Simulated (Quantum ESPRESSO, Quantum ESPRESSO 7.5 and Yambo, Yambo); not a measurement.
**SnSe2 (1T monolayer): Bethe-Salpeter spectra with Yambo**

Aim: follow the lowest exciton of SnSe2 (1T monolayer) as the mesh is refined.

Main program and level: Quantum ESPRESSO 7.5 and Yambo 5.3.0; PBE and many-body steps on it, plane waves.

### Step 1. Set-up

The cell holds 3 atoms: 1 Sn and 2 Se. Its edges and angles: a = 3.872 Å, b = 3.872 Å, c = 15.000 Å, α = 90.0°, β = 90.0°, γ = 120.0°. Vacuum lies along c.

The structure was relaxed with PBE. The runs that relaxed it are not among those shown.

### Step 2. Empty states on the mesh, 6×6×1 mesh, 168 bands

This step: Quantum ESPRESSO 7.5; DFT, PBE, plane waves, norm-conserving pseudopotentials.

The sums over transitions need many empty states on a uniform mesh; this step solves for them.

pw.in reads:

```
&control
  calculation = 'nscf'
  prefix = 'x'
  outdir = 'o'
  pseudo_dir = 'pseudo'
/
&system
  ibrav = 0
  nat = 3
  ntyp = 2
  ecutwfc = 104.0
  nbnd = 168
  force_symmorphic = .true.
/
&electrons
  conv_thr = 1e-9
  electron_maxstep = 80
  diago_full_acc = .true.
  diago_thr_init = 5e-6
/
ATOMIC_SPECIES
  Sn 118.71 Sn.upf
  Se 78.971 Se.upf
CELL_PARAMETERS angstrom
  3.8716528882 -0.0000000000 0.0000000000
  -1.9358264441 3.3529497558 0.0000000000
  0.0000000000 0.0000000000 15.0000000000
ATOMIC_POSITIONS crystal
  Sn 0.0000000000 0.0000000000 0.5000000000
  Se 0.3333333333 0.6666666667 0.6064274141
  Se 0.6666666667 0.3333333333 0.3935725859
K_POINTS automatic
  6 6 1 0 0 0
```

Run with:

```
OMP_NUM_THREADS=1 mpirun -n 16 pw.x -nk 4 -in pw.in > pw.out
```

Log:

```text
Program PWSCF v.7.5 starts

     This program is part of the open-source Quantum ESPRESSO suite
     for quantum simulation of materials; please cite
         "P. Giannozzi et al., J. Phys.:Condens. Matter 21 395502 (2009);
         "P. Giannozzi et al., J. Phys.:Condens. Matter 29 465901 (2017);
         "P. Giannozzi et al., J. Chem. Phys. 152 154105 (2020);
     in publications or presentations arising from this work. More details at

     Atomic positions and unit cell read from directory:
     o/x.save/

     Message from routine setup:
[...]
-206.8538-206.8538-146.3464-146.3464-146.3464-146.3464-146.3058-146.3058
[...]
[... 9 further rows ...]
    42.1100  42.4864  42.7613  42.8413  42.9820  43.1381  43.2301  43.7003
    43.9834  44.1262  44.1897  44.4683  44.6307  44.6765  44.8327  45.2257

          k = 0.0000-0.5774 0.0000 ( 23536 PWs)   bands (ev):

     [... further k-points ...]

     highest occupied, lowest unoccupied level (ev):     0.1392    0.9303

     XML data file, pseudopotentials, collected wavefunctions

=------------------------------------------------------------------------------=
   JOB DONE.
=------------------------------------------------------------------------------=
```

Elapsed: 21 s, on 16 MPI ranks of Arm Neoverse V2, shared host; peak memory 2.3 GiB; 5.6 min of CPU time.

This step gave:

```
gap                                                           : 0.7911 eV
k of the valence top                                          : 0, 0.1667, 0
k of the conduction bottom                                    : 0, -0.5, 0
least direct gap                                              : 1.097 eV
k points computed                                             : 7
lowest point of the top converged band, above the valence top : 44.50 eV
```

On this mesh the gap is 0.791 eV.

The density comes from a self-consistent run that is not shown.

### Step 3. Conversion and set-up

This step: Yambo 5.3.0; conversion and set-up on PBE, plane waves, norm-conserving pseudopotentials.

The states are converted to the many-body program's format and the q mesh is built.

Run with:

```
(cd o/x.save; p2y > p2y.log; mv SAVE ../..); yambo > setup.log
```

Log:

```text
 Yambo, version 5.3.0

 [02] CORE Variables Setup
 =========================

  [02.01] Unit cells
  ==================

  Cell kind             :  HCP
  Atoms in the cell     :  Sn  Se
  number of Sn atoms    :  1
  number of Se atoms    :  2

  List of atomic masses
  Mass of Sn    :  118.7100
  Mass of Se    :  78.97100

  List of atomic coordinates    : [cc]
  Sn1       :   0.00000   0.00000  14.17295  order 1
  Se1       : -0.36582E-09   4.2241       17.190      order 2
  Se2       :   3.65818   2.11205  11.15617  order 3

[...]
BZ  Q-points                                      :   36

 K/Q-points units:
 rlu = crystal or reduced units; cc = cartesian coordinates; iku = interal k-units

 Q [1]          [rlu]:  0.000000  0.000000  0.000000
 Q [2]          [rlu]:  0.10056E-17  0.16667       0.0000
 Q [3]          [rlu]:  0.20113E-17  0.33333       0.0000
 Q [4]          [rlu]: -0.30169E-17 -0.50000       0.0000
 Q [5]          [rlu]:  0.166667  0.166667  0.000000
 Q [6]          [rlu]:  0.166667  0.333333  0.000000
 Q [7]          [rlu]:  0.333333  0.333333  0.000000

  [03.01] X indexes
  =================

   [03.01.01] Sigma indexes
   ========================

 [06] Game Over & Game summary
```

### Step 4. Screening and self-energy, 6×6×1 mesh, 168 bands, screening to 129.3 eV

Now the one-shot GW correction: screening in the RPA, then the self-energy of the levels asked for.

This step: G0W0 on PBE, plane waves, norm-conserving pseudopotentials.

gw1.in reads:

```
HF_and_locXC
gw0
dyson
ppa
em1d
rim_cut
rim_w
RandQpts= 3000000
RandGvec= 100 RL
CUTGeo= "slab z"
RandGvecW= 9 RL
EXXRLvcs= 104 Ry
VXCRLvcs= 416 Ry
Chimod= "HARTREE"
% BndsRnXp
 1 | 168 |
%
NGsBlkXp= 9.5 Ry
% LongDrXp
 1 | 1 | 0 |
%
% GbndRnge
 1 | 168 |
%
DysSolver= "n"
ExtendOut
PPAPntXp= 27.21138 eV
% QPkrange
 2 | 2 | 34 | 37 |
 4 | 4 | 34 | 37 |
 1 | 1 | 34 | 37 |
%
```

Run with:

```
OMP_NUM_THREADS=2 mpirun -n 8 yambo -F gw1.in -J gw1 -C gw1 > gw1.log
```

Log:

```text
 Yambo, version 5.3.0

 [02] CORE Variables Setup
 =========================

  [... cell, symmetries and grids as in the set-up ...]

  [02.05] Energies & Occupations
  ==============================

  [X] === General ===
  [X] Electronic Temperature                        :  0.000000  0.000000 [eV K]
  [X] Bosonic    Temperature                        :  0.000000  0.000000 [eV K]
  [X] Finite Temperature mode                       : no
  [X] El. density                                   :  0.35949E+24 [cm-3]
[...]
QP @ state[ 1 ] b range                          :   34   37
  QP @ state[ 2 ] K range                          :   4   4
  QP @ state[ 2 ] b range                          :   34   37
  GF energies kind                                 : Perdew, Burke & Ernzerhof(X)+Perdew, Burke & Ernzerhof(C)
  GF WF`s kind                                     : Perdew, Burke & Ernzerhof(X)+Perdew, Burke & Ernzerhof(C)
  Xs energies kind                                 : Perdew, Burke & Ernzerhof(X)+Perdew, Burke & Ernzerhof(C)
  Xs WF`s kind                                     : Perdew, Burke & Ernzerhof(X)+Perdew, Burke & Ernzerhof(C)

 [14] Game Over & Game summary
```

Numbers from this step:

```yaml
g0w0_gap_on_the_points_computed: 1.861 eV
starting_gap_on_the_mesh: 0.7911 eV
k_of_the_valence_top: 0, 0.1667, 0
k_of_the_conduction_bottom: 0, -0.5, 0
least_direct_g0w0_gap_on_the_computed_points: 2.225 eV
```

The gap on the mesh goes from 0.79 eV to 1.86 eV, a correction of +1.07 eV.

The gap opens by 1.070 eV; the next steps shift the empty bands rigidly by 1.128 eV, the correction at the start's least direct gap. The exciton steps add spin-orbit coupling, which this shift does not hold.

### Step 5. Empty states on the mesh, 6×6×1 mesh, 116 bands

This step: Quantum ESPRESSO 7.5; DFT, PBE with spin-orbit coupling, plane waves, norm-conserving pseudopotentials.

Changes to pw.in since step 2:

```diff
@@ -11,4 +11,6 @@
   ecutwfc = 104.0
-  nbnd = 168
+  nbnd = 116
   force_symmorphic = .true.
+  noncolin = .true.
+  lspinorb = .true.
 /
```

Run with:

```
OMP_NUM_THREADS=1 mpirun -n 16 pw.x -nk 4 -in pw.in > pw.out
```

Log:

```text
[banner, memory and clock lines left out]
Program PWSCF v.7.5 starts

     Atomic positions and unit cell read from directory:
     o/x.save/

     Message from routine setup:
     using ibrav=0 with symmetry is DISCOURAGED, use correct ibrav instead

     bravais-lattice index     =            0
     lattice parameter (alat)  =       7.3164  a.u.
     unit-cell volume          =    1314.0483 (a.u.)^3
     number of atoms/cell      =            3
     number of atomic types    =            2
     number of electrons       =        70.00
[...]
-206.7643-206.7643-206.7643-206.7643-150.2387-150.2387-150.2387-150.2387
  -144.3807-144.3807-144.3807-144.3807-144.3533-144.3533-144.3533-144.3533
  -128.8824-128.8824 -89.9351 -89.9351 -82.3739 -82.3739 -82.3673 -82.3673
[...]
4.2805   4.2805   5.5355   5.5355   5.8367   5.8367   6.4775   6.4775
     [... 3 further rows ...]
    13.1982  13.1982  13.2391  13.2391  13.5775  13.5775  15.4847  15.4847
    15.5773  15.5774  15.7642  15.7642

          k = 0.0000-0.5774 0.0000 ( 23536 PWs)   bands (ev):

     [... further k-points ...]

     highest occupied, lowest unoccupied level (ev):     0.2006    0.9513

     XML data file, pseudopotentials, collected wavefunctions
```

Elapsed: 20 s, on 16 MPI ranks; peak memory 2.9 GiB; 5.2 min of CPU time.

This step gave:

| Quantity | Value |
| --- | --- |
| gap | 0.7507 eV |
| k of the valence top | 0, 0, 0 |
| k of the conduction bottom | 0, -0.5, 0 |
| least direct gap | 1.079 eV |
| k points computed | 7 |
| lowest point of the top converged band, above the valence top | 14.78 eV |

On this mesh the gap is 0.751 eV.

The density comes from a self-consistent run that is not shown, made with spin-orbit coupling and fully relativistic files.

### Step 6. Conversion and set-up

This step: Yambo 5.3.0; conversion and set-up on PBE with spin-orbit coupling, plane waves, norm-conserving pseudopotentials.

Run with:

```
(cd o/x.save; p2y > p2y.log; mv SAVE ../..); yambo > setup.log
```

Log:

```text
 Yambo, version 5.3.0

 [02] CORE Variables Setup
 =========================

  [02.01] Unit cells
  ==================

  Cell kind             :  HCP
  Atoms in the cell     :  Sn  Se
  number of Sn atoms    :  1
  number of Se atoms    :  2

  List of atomic masses
  Mass of Sn    :  118.7100
  Mass of Se    :  78.97100

  List of atomic coordinates    : [cc]
  Sn1       :   0.00000   0.00000  14.17295  order 1
  Se1       : -0.36582E-09   4.2241       17.190      order 2
  Se2       :   3.65818   2.11205  11.15617  order 3

[...]
BZ  Q-points                                      :   36

 K/Q-points units:
 rlu = crystal or reduced units; cc = cartesian coordinates; iku = interal k-units

 Q [1]          [rlu]:  0.000000  0.000000  0.000000
 Q [2]          [rlu]:  0.10056E-17  0.16667       0.0000
 Q [3]          [rlu]:  0.20113E-17  0.33333       0.0000
 Q [4]          [rlu]: -0.30169E-17 -0.50000       0.0000
 Q [5]          [rlu]:  0.166667  0.166667  0.000000
 Q [6]          [rlu]:  0.166667  0.333333  0.000000
 Q [7]          [rlu]:  0.333333  0.333333  0.000000

  [03.01] X indexes
  =================

   [03.01.01] Sigma indexes
   ========================

 [06] Game Over & Game summary
```

[end of part 1 of 4]

[Paths, hosts, dates, memory and timing lines, banners, echoed tables and standing remarks are left out of the program output.]

[Logs are printed without paths, hosts, clocks, repeated set-up lines and the standing remarks that a program may print on its own settings, such as how far it seeks lower states.]

[Runs of the session that timed out or met a known fault of the program may be left out.]

[Hosts, paths, dates, database ids (printed as entryN), source tags and the programs' standing remarks are cut or masked in the printed files.]
